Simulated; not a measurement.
# Calculated records

```yaml
crystal:
  lattice:
    - [-1.985, 1.985, 6.2685]
    - [1.985, -1.985, 6.2685]
    - [1.985, 1.985, -6.2685]
  atoms:
    - { symbol: Ru, position: [0.25, 0.75, 0.5] }
    - { symbol: Ru, position: [0.75, 0.25, 0.5] }
    - { symbol: Rb, position: [0.0, 0.0, 0.0] }
    - { symbol: "N", position: [0.6583, 0.6583, 0.0] }
    - { symbol: "N", position: [0.3417, 0.3417, 0.0] }
kpoints:
  mp_grid: { grid: [9, 9, 9] }
scf:
  occupations: { method: fermi_dirac, width: 0.05 }
hamiltonian:
  xc: pbe
  pseudopotentials: { kind: paw, paw: { folder: soft_1 } }
relax:
  f_tol: 0.015
  max_steps: 70
  cell: {}
output:
  forces: true
  stress: true
# title: A hypothetical structure for RbRu2N2
# method: DFT, PBE, plane-wave PAW, files of the set soft_1, scalar-relativistic, no spin, cell and ions relaxed at zero pressure; PAW set soft_1
# program: unnamed code
# settings: cutoff 420 eV, 9×9×9 k-mesh, Fermi-Dirac occupations, smearing width 0.05 eV, PAW set soft 1
# cost: 1 run, 24 s in all on 4 threads of Arm Neoverse V1, shared host (the runs of this entry)
# notes: This run has no spin polarisation although its electron count is odd. The runs have no spin, and magnetism wasn’t tested.
# space group, relaxed: I4/mmm
# conventional cell: a = 3.689, b = 3.689, c = 12.315 Å; α = 90.0°, β = 90.0°, γ = 90.0°
# volume per atom: 16.76 Å³ (guess 19.76)
```

[Logs are printed without paths, hosts, clocks, repeated set-up lines and the standing remarks that a program may print on its own settings, such as how far it seeks lower states.]

[Hosts, paths, dates, database ids (printed as entryN), source tags and the programs' standing remarks are cut or masked in the printed files.]
